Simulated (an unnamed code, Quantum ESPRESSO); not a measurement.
# STM maps of graphene, 3×3 cell, one C replaced by B, part 2 of 5

Wanted: constant-height and constant-current maps of graphene, 3×3 cell, one C replaced by B.

Quantum ESPRESSO 7.5; plane-wave DFT, PBE, GBRV ultrasoft pseudopotentials; geometry and cross-check by the unnamed code with PAW datasets.

So far. Step 2 (Relaxation with the unnamed code): The relaxation lowers the energy by 17 meV an atom.

**3. Ground state**

Both faces are alike, so no dipole correction is needed.

Level of this step: plane-wave DFT, PBE, GBRV ultrasoft pseudopotentials (Quantum ESPRESSO 7.5).

The input, scf.in:

```
&control
  prefix = 'scf'
  outdir = './out'
  pseudo_dir = './pseudo'
  calculation = 'scf'
  tprnfor = .true.
/
&system
  ibrav = 0
  nat = 18
  ntyp = 2
  ecutwfc = 40
  ecutrho = 200
  occupations = 'smearing'
  smearing = 'gaussian'
  degauss = 0.01
  nspin = 2
  starting_magnetization(1) = 0.17
/
&electrons
  conv_thr = 1e-07
  mixing_beta = 0.4
  electron_maxstep = 120
  mixing_mode = 'local-TF'
/
ATOMIC_SPECIES
  B   10.8100  b_pbe_v1.4.uspp.F.UPF
  C   12.0110  c_pbe_v1.2.uspp.F.UPF
CELL_PARAMETERS angstrom
  7.40099999999502 0.00000000000000 0.00000000000000
  -3.70049999999751 6.40945401340432 0.00000000000000
  0.00000000000000 0.00000000000000 15.00000000000000
ATOMIC_POSITIONS crystal
  B   0.222222222222 0.111111111111 0.500000000000
  C   0.220878583029 0.445364558749 0.500000000000
  C   0.220878583029 0.775514024280 0.500000000000
  C   0.557819309053 0.112454750304 0.500000000000
  C   0.557819309053 0.445364558749 0.500000000000
  C   0.555555555556 0.777777777778 0.500000000000
  C   0.887968774584 0.112454750304 0.500000000000
  C   0.888888888889 0.444444444444 0.500000000000
  C   0.887968774584 0.775514024280 0.500000000000
  C   0.106766707060 0.226566626273 0.500000000000
  C   0.111141561179 0.555570780590 0.500000000000
  C   0.106766707060 0.880200080787 0.500000000000
  C   0.453133252546 0.226566626273 0.500000000000
  C   0.444296704726 0.555260076118 0.500000000000
  C   0.444296704726 0.889036628608 0.500000000000
  C   0.777762552744 0.222191772154 0.500000000000
  C   0.777762552744 0.555570780590 0.500000000000
  C   0.778073257215 0.889036628608 0.500000000000
K_POINTS automatic
  4 4 1 0 0 0
```

Launch:

```console
$ OMP_NUM_THREADS=1 mpirun -n 4 pw.x -nk 1 -in scf.in > scf.out
```

What it wrote:

```text
Program PWSCF v.7.5 starts
[citation notice left out]

     Parallel version (MPI & OpenMP), running on       4 processor cores
     Number of MPI processes:                 4
     Threads/MPI process:                     1

     MPI processes distributed on     1 nodes
[...]
Current dimensions of program PWSCF are:
     Max number of different atomic species (ntypx) = 10
     Max number of k-points (npk) =  40000
     Max angular momentum in pseudopotentials (lmaxx) =  4
     Message from routine setup:
     using ibrav=0 with symmetry is DISCOURAGED, use correct ibrav instead

     R & G space division:  proc/nbgrp/npool/nimage =       4
     Subspace diagonalization in iterative solution of the eigenvalue problem:
     a serial algorithm will be used

     Parallelization info
     --------------------
     sticks:   dense  smooth     PW     G-vecs:    dense   smooth      PW
     Min         678     540    145                57384    41008    5773
     Max         679     541    146                57389    41011    5782
     Sum        2713    2161    583               229543   164035   23117

     Using Slab Decomposition

     bravais-lattice index     =            0
     lattice parameter (alat)  =      13.9859  a.u.
     unit-cell volume          =    4801.7473 (a.u.)^3
     number of atoms/cell      =           18
     number of atomic types    =            2
     number of electrons       =        71.00
     number of Kohn-Sham states=           43
     kinetic-energy cutoff     =      40.0000  Ry
     charge density cutoff     =     200.0000  Ry
     scf convergence threshold =      1.0E-07
     mixing beta               =       0.4000
     number of iterations used =            8  local-TF  mixing
     Exchange-correlation= SLA  PW   PBE  PBE
                           (   1   4   3   4   0   0   0)

     celldm(1)=  13.985863  celldm(2)=   0.000000  celldm(3)=   0.000000
     celldm(4)=   0.000000  celldm(5)=   0.000000  celldm(6)=   0.000000

     crystal axes: (cart. coord. in units of alat)
               a(1) = (   1.000000   0.000000   0.000000 )
               a(2) = (  -0.500000   0.866025   0.000000 )
               a(3) = (   0.000000   0.000000   2.026753 )

     reciprocal axes: (cart. coord. in units 2 pi/alat)
               b(1) = (  1.000000  0.577350 -0.000000 )
               b(2) = (  0.000000  1.154701  0.000000 )
               b(3) = (  0.000000 -0.000000  0.493400 )

     PseudoPot. # 1 for B  read from file:
     ./pseudo/b_pbe_v1.4.uspp.F.UPF
     Pseudo is Ultrasoft + core correction, Zval =  3.0
     Generated by new atomic code, or converted to UPF format
     Using radial grid of  781 points,  4 beta functions with:
                l(1) =   0
                l(2) =   0
                l(3) =   1
                l(4) =   1
     Q(r) pseudized with  8 coefficients,  rinner =    1.100   1.100   1.100

     PseudoPot. # 2 for C  read from file:
     ./pseudo/c_pbe_v1.2.uspp.F.UPF
     Pseudo is Ultrasoft + core correction, Zval =  4.0
     Generated by new atomic code, or converted to UPF format
     Using radial grid of  721 points,  4 beta functions with:
                l(1) =   0
                l(2) =   0
                l(3) =   1
                l(4) =   1
     Q(r) pseudized with  8 coefficients,  rinner =    1.100   1.100   1.100

     atomic species   valence    mass     pseudopotential
     B                 3.00    10.81000     B ( 1.00)
     C                 4.00    12.01100     C ( 1.00)

     Starting magnetic structure
     atomic species   magnetization
     B               0.170
     C               0.000

     12 Sym. Ops. (no inversion) found ( 8 have fractional translation)

   Cartesian axes

     site n.     atom                  positions (alat units)
         1        B      tau(   1) = (   0.1666667   0.0962250   1.0133766  )
         2        C      tau(   2) = (  -0.0018037   0.3856970   1.0133766  )
         3        C      tau(   3) = (  -0.1668784   0.6716148   1.0133766  )
         4        C      tau(   4) = (   0.5015919   0.0973887   1.0133766  )
         5        C      tau(   5) = (   0.3351370   0.3856970   1.0133766  )
         6        C      tau(   6) = (   0.1666667   0.6735753   1.0133766  )
         7        C      tau(   7) = (   0.8317414   0.0973887   1.0133766  )
         8        C      tau(   8) = (   0.6666667   0.3849002   1.0133766  )
         9        C      tau(   9) = (   0.5002118   0.6716148   1.0133766  )
        10        C      tau(  10) = (  -0.0065166   0.1962125   1.0133766  )
        11        C      tau(  11) = (  -0.1666438   0.4811384   1.0133766  )
        12        C      tau(  12) = (  -0.3333333   0.7622756   1.0133766  )
        13        C      tau(  13) = (   0.3398499   0.1962125   1.0133766  )
        14        C      tau(  14) = (   0.1666667   0.4808693   1.0133766  )
        15        C      tau(  15) = (  -0.0002216   0.7699283   1.0133766  )
        16        C      tau(  16) = (   0.6666667   0.1924237   1.0133766  )
        17        C      tau(  17) = (   0.4999772   0.4811384   1.0133766  )
        18        C      tau(  18) = (   0.3335549   0.7699283   1.0133766  )

     number of k points=     4  Gaussian smearing, width (Ry)=  0.0100
                       cart. coord. in units 2pi/alat
        k(    1) = (   0.0000000   0.0000000   0.0000000), wk =   0.0625000
        k(    2) = (   0.0000000   0.2886751   0.0000000), wk =   0.3750000
        k(    3) = (   0.0000000  -0.5773503   0.0000000), wk =   0.1875000
        k(    4) = (   0.2500000   0.4330127   0.0000000), wk =   0.3750000

     Dense  grid:   229543 G-vectors     FFT dimensions: (  72,  72, 128)

     Smooth grid:   164035 G-vectors     FFT dimensions: (  60,  60, 120)

     Generating pointlists ...
     new r_m :   0.0825 (alat units)  1.1537 (a.u.) for type    1
     new r_m :   0.0782 (alat units)  1.0935 (a.u.) for type    2

     Initial potential from superposition of free atoms

     starting charge      70.9990, renormalised to      71.0000

     negative rho (up, down):  1.179E-03 1.187E-03
     Starting wfcs are   72 randomized atomic wfcs

     Self-consistent Calculation

     iteration #  1     ecut=    40.00 Ry     beta= 0.40
     Davidson diagonalization with overlap
     ethr =  1.00E-02,  avg # of iterations =  2.0

[...]
absolute magnetization    =     0.00 Bohr mag/cell

     iteration # 12     ecut=    40.00 Ry     beta= 0.40
[...]
negative rho (up, down):  7.100E-04 7.103E-04

[...]
total energy              =    -201.63570218 Ry
     estimated scf accuracy    <       0.00000761 Ry

     total magnetization       =    -0.00 Bohr mag/cell
     absolute magnetization    =     0.00 Bohr mag/cell

     iteration # 13     ecut=    40.00 Ry     beta= 0.40
[...]
negative rho (up, down):  5.094E-04 5.095E-04

[...]
total energy              =    -201.63570788 Ry
     estimated scf accuracy    <       0.00000212 Ry

     total magnetization       =    -0.00 Bohr mag/cell
     absolute magnetization    =     0.00 Bohr mag/cell

     iteration # 14     ecut=    40.00 Ry     beta= 0.40
[...]
negative rho (up, down):  4.405E-04 4.405E-04

[...]
total energy              =    -201.63570883 Ry
     estimated scf accuracy    <       0.00000051 Ry

     total magnetization       =    -0.00 Bohr mag/cell
     absolute magnetization    =     0.00 Bohr mag/cell

     iteration # 15     ecut=    40.00 Ry     beta= 0.40
[...]
negative rho (up, down):  4.402E-04 4.402E-04

     Magnetic moment per site  (integrated on atomic sphere of radius R)
     atom   1 (R=0.082)  charge=  1.0127  magn= -0.0000
     atom   2 (R=0.078)  charge=  1.6643  magn=  0.0000
     atom   3 (R=0.078)  charge=  1.6643  magn=  0.0000
     atom   4 (R=0.078)  charge=  1.6643  magn=  0.0000
     atom   5 (R=0.078)  charge=  1.6643  magn=  0.0000
     atom   6 (R=0.078)  charge=  1.6486  magn=  0.0000
     atom   7 (R=0.078)  charge=  1.6643  magn=  0.0000
     atom   8 (R=0.078)  charge=  1.6533  magn=  0.0000
     atom   9 (R=0.078)  charge=  1.6643  magn=  0.0000
     atom  10 (R=0.078)  charge=  1.6744  magn= -0.0000
     atom  11 (R=0.078)  charge=  1.6684  magn= -0.0000
     atom  12 (R=0.078)  charge=  1.6744  magn= -0.0000
     atom  13 (R=0.078)  charge=  1.6744  magn= -0.0000
     atom  14 (R=0.078)  charge=  1.6458  magn= -0.0000
     atom  15 (R=0.078)  charge=  1.6458  magn= -0.0000
     atom  16 (R=0.078)  charge=  1.6684  magn= -0.0000
     atom  17 (R=0.078)  charge=  1.6684  magn= -0.0000
     atom  18 (R=0.078)  charge=  1.6458  magn= -0.0000

[...]
End of self-consistent calculation

 ------ SPIN UP ------------

          k = 0.0000 0.0000 0.0000 ( 20475 PWs)   bands (ev):

   -21.0899 -18.7844 -18.7538 -18.7538 -18.4247 -18.4247 -16.9971 -14.3621
   -14.1413 -14.1413 -13.2336 -12.1616 -12.1616 -11.3471 -11.3471 -11.3216
   -10.7021 -10.7021  -9.2659  -9.1926  -7.6327  -7.5979  -7.5979  -7.4097
    -6.4926  -6.4510  -6.4510  -6.3865  -6.3865  -6.2550  -6.2550  -5.2237
    -4.0233  -4.0233  -1.7296  -1.6276  -1.6276  -0.9401   1.4621   2.3158
     2.6567   3.0412   3.1796

          k = 0.0000 0.2887 0.0000 ( 20502 PWs)   bands (ev):

   -20.9445 -19.6924 -19.0855 -18.6621 -17.7911 -17.6105 -16.5078 -15.4896
   -14.8903 -13.5441 -13.3342 -12.9857 -12.1056 -11.3904 -11.2578 -11.1008
    -9.8982  -9.6043  -9.0797  -8.2837  -8.2450  -8.0889  -7.8613  -7.5727
    -7.3672  -6.8896  -6.7826  -6.5786  -6.2315  -5.4928  -5.3242  -4.6149
    -4.5185  -4.2985  -3.0534  -2.5886  -0.3582  -0.0203   1.2216   1.6853
     2.1322   2.4028   2.5893

          k = 0.0000-0.5774 0.0000 ( 20498 PWs)   bands (ev):

   -20.6408 -20.2764 -19.2375 -18.7585 -16.7879 -16.7072 -16.6996 -16.3070
   -15.1403 -14.4541 -13.2178 -13.0909 -12.5886 -11.7316  -9.8469  -9.7367
    -9.6878  -9.3392  -9.0732  -8.6528  -8.4703  -8.3390  -8.1457  -7.7503
    -7.6142  -7.0663  -6.7331  -6.6516  -5.9100  -5.6923  -4.6589  -4.4362
    -4.4335  -4.3005  -4.1592  -3.1935   0.1006   0.7352   0.8844   1.0668
     1.5736   2.3308   2.3784

          k = 0.2500 0.4330 0.0000 ( 20548 PWs)   bands (ev):

   -20.6736 -20.1500 -19.5690 -18.0853 -17.7824 -16.7489 -16.4265 -15.7568
   -15.0968 -14.3568 -14.0660 -13.2346 -11.9524 -10.9598 -10.6856 -10.1605
    -9.6734  -9.2354  -8.8249  -8.7246  -8.4102  -8.2451  -8.0764  -7.8311
    -7.6417  -7.1514  -6.6597  -6.3147  -5.7885  -5.5568  -5.3842  -4.7929
    -4.4439  -4.2011  -3.7381  -2.9954  -0.0684   0.2736   0.6082   1.3720
     2.1310   2.8151   2.9737

 ------ SPIN DOWN ----------

          k = 0.0000 0.0000 0.0000 ( 20475 PWs)   bands (ev):

   -21.0899 -18.7844 -18.7538 -18.7538 -18.4247 -18.4247 -16.9971 -14.3621
   -14.1413 -14.1413 -13.2337 -12.1616 -12.1616 -11.3471 -11.3471 -11.3216
   -10.7021 -10.7021  -9.2659  -9.1926  -7.6327  -7.5979  -7.5979  -7.4097
    -6.4926  -6.4510  -6.4510  -6.3865  -6.3865  -6.2550  -6.2550  -5.2237
    -4.0233  -4.0233  -1.7296  -1.6276  -1.6276  -0.9401   1.4621   2.3158
     2.6567   3.0412   3.1796

          k = 0.0000 0.2887 0.0000 ( 20502 PWs)   bands (ev):

   -20.9445 -19.6924 -19.0855 -18.6621 -17.7911 -17.6105 -16.5078 -15.4897
   -14.8903 -13.5441 -13.3342 -12.9857 -12.1056 -11.3904 -11.2578 -11.1008
    -9.8982  -9.6043  -9.0797  -8.2837  -8.2450  -8.0889  -7.8613  -7.5727
    -7.3673  -6.8896  -6.7826  -6.5786  -6.2315  -5.4928  -5.3242  -4.6149
    -4.5185  -4.2985  -3.0534  -2.5886  -0.3582  -0.0203   1.2216   1.6853
     2.1322   2.4028   2.5893

[...]
the Fermi energy is    -2.7887 ev

!    total energy              =    -201.63570888 Ry
     estimated scf accuracy    <       0.00000004 Ry
     smearing contrib. (-TS)   =      -0.00050147 Ry
     internal energy E=F+TS    =    -201.63520741 Ry

     The total energy is F=E-TS. E is the sum of the following terms:
     one-electron contribution =   -1374.78475616 Ry
     hartree contribution      =     700.24788337 Ry
     xc contribution           =     -64.94102367 Ry
     ewald contribution        =     537.84268904 Ry

     total magnetization       =    -0.00 Bohr mag/cell
     absolute magnetization    =     0.00 Bohr mag/cell

     convergence has been achieved in  15 iterations

     negative rho (up, down):  4.402E-04 4.402E-04

     Forces acting on atoms (cartesian axes, Ry/au):

     atom    1 type  1   force =     0.00000000    0.00000000    0.00000000
     atom    2 type  2   force =     0.00083531   -0.00043000    0.00000000
     atom    3 type  2   force =     0.00004526    0.00093840   -0.00000000
     atom    4 type  2   force =    -0.00079005   -0.00050840   -0.00000000
     atom    5 type  2   force =    -0.00083531   -0.00043000   -0.00000000
     atom    6 type  2   force =     0.00000000    0.00000000    0.00000000
     atom    7 type  2   force =     0.00079005   -0.00050840    0.00000000
     atom    8 type  2   force =    -0.00000000    0.00000000    0.00000000
     atom    9 type  2   force =    -0.00004526    0.00093840    0.00000000
     atom   10 type  2   force =     0.00055155   -0.00031844    0.00000000
     atom   11 type  2   force =    -0.00019613   -0.00011324   -0.00000000
     atom   12 type  2   force =     0.00000000    0.00063688    0.00000000
     atom   13 type  2   force =    -0.00055155   -0.00031844   -0.00000000
     atom   14 type  2   force =     0.00000000    0.00025776    0.00000000
     atom   15 type  2   force =     0.00022323   -0.00012888    0.00000000
     atom   16 type  2   force =     0.00000000    0.00022647    0.00000000
     atom   17 type  2   force =     0.00019613   -0.00011324    0.00000000
     atom   18 type  2   force =    -0.00022323   -0.00012888   -0.00000000

     Total force =     0.002620     Total SCF correction =     0.000187

[...]
=------------------------------------------------------------------------------=
   JOB DONE.
=------------------------------------------------------------------------------=
```

Hardware: 4 MPI ranks of Arm Neoverse V2, shared host.

Numbers from this step:

* free energy: -2743.3936 eV
* energy at zero smearing: -2743.3902 eV
* Fermi energy: -2.789 eV

**4. Potential by pp.x**

The electrostatic potential (plot_num = 11) is written and averaged over planes.

The input, pot.in:

```
&inputpp
  prefix = 'scf'
  outdir = './out'
  filplot = 'pot.dat'
  plot_num = 11
/
```

Launch:

```console
$ OMP_NUM_THREADS=1 mpirun -n 4 pp.x -in pot.in > pot.out
```

What it wrote:

```text
[banner, memory and clock lines left out]
Program POST-PROC v.7.5 starts

          URL

     ./out/scf.save/

     IMPORTANT: XC functional enforced from input :
     Exchange-correlation= PBE
                           (   1   4   3   4   0   0   0)
     Any further DFT definition will be discarded
     Please, verify this is what you really want

     negative rho (up, down):  4.402E-04 4.402E-04

     Calling punch_plot, plot_num =  11
     Writing data to file  pot.dat
     Message from routine chdens:
     namelist plot not found or invalid, exiting
```

Numbers from this step:

* work function of the upper face: 5.283 eV
* slope of the potential above: -1.71e-5 eV/Å
* upper vacuum line continued to the top atoms, over the Fermi level: 5.283 eV
* work function of the lower face: 5.283 eV
* slope of the potential below: -5.38e-5 eV/Å
* lower vacuum line continued to the bottom atoms, over the Fermi level: 5.283 eV

Electrostatic potential energy of an electron; zero at the Fermi level. Table of potential energy, planar mean by z:

| z (Å) | potential energy, planar mean (eV) |
| --- | --- |
| 0.0 | 5.28 |
| 0.5 | 5.28 |
| 1.0 | 5.28 |
| 1.5 | 5.28 |
| 2.0 | 5.28 |
| 2.5 | 5.28 |
| 3.0 | 5.28 |
| 3.5 | 5.28 |
| 4.0 | 5.28 |
| 4.5 | 5.28 |
| 5.0 | 5.27 |
| 5.5 | 5.21 |
| 6.0 | 4.85 |
| 6.5 | 2.86 |
| 7.0 | -7.97 |
| 7.5 | -27.0 |
| 8.0 | -7.97 |
| 8.5 | 2.86 |
| 9.0 | 4.85 |
| 9.5 | 5.21 |
| 10.0 | 5.27 |
| 10.5 | 5.28 |
| 11.0 | 5.28 |
| 11.5 | 5.28 |
| 12.0 | 5.28 |
| 12.5 | 5.28 |
| 13.0 | 5.28 |
| 13.5 | 5.28 |
| 14.0 | 5.28 |
| 14.5 | 5.28 |

The vacuum is flat to 0.1 meV/Å, so its level is well defined. Inside the slab the curve depends on the local part of the pseudopotentials; only the vacuum level has a meaning of its own.

[end of part 2 of 5]

[Logs are printed without paths, hosts, clocks, repeated set-up lines and the standing remarks that a program may print on its own settings, such as how far it seeks lower states.]

[Hosts, paths, dates, database ids (printed as entryN), source tags and the programs' standing remarks are cut or masked in the printed files.]

[Maps of the electrostatic potential energy from the unnamed code leave out the sawtooth potential of an applied field or a dipole correction, so their vacuum need not be flat; planar profiles and work functions include it.]
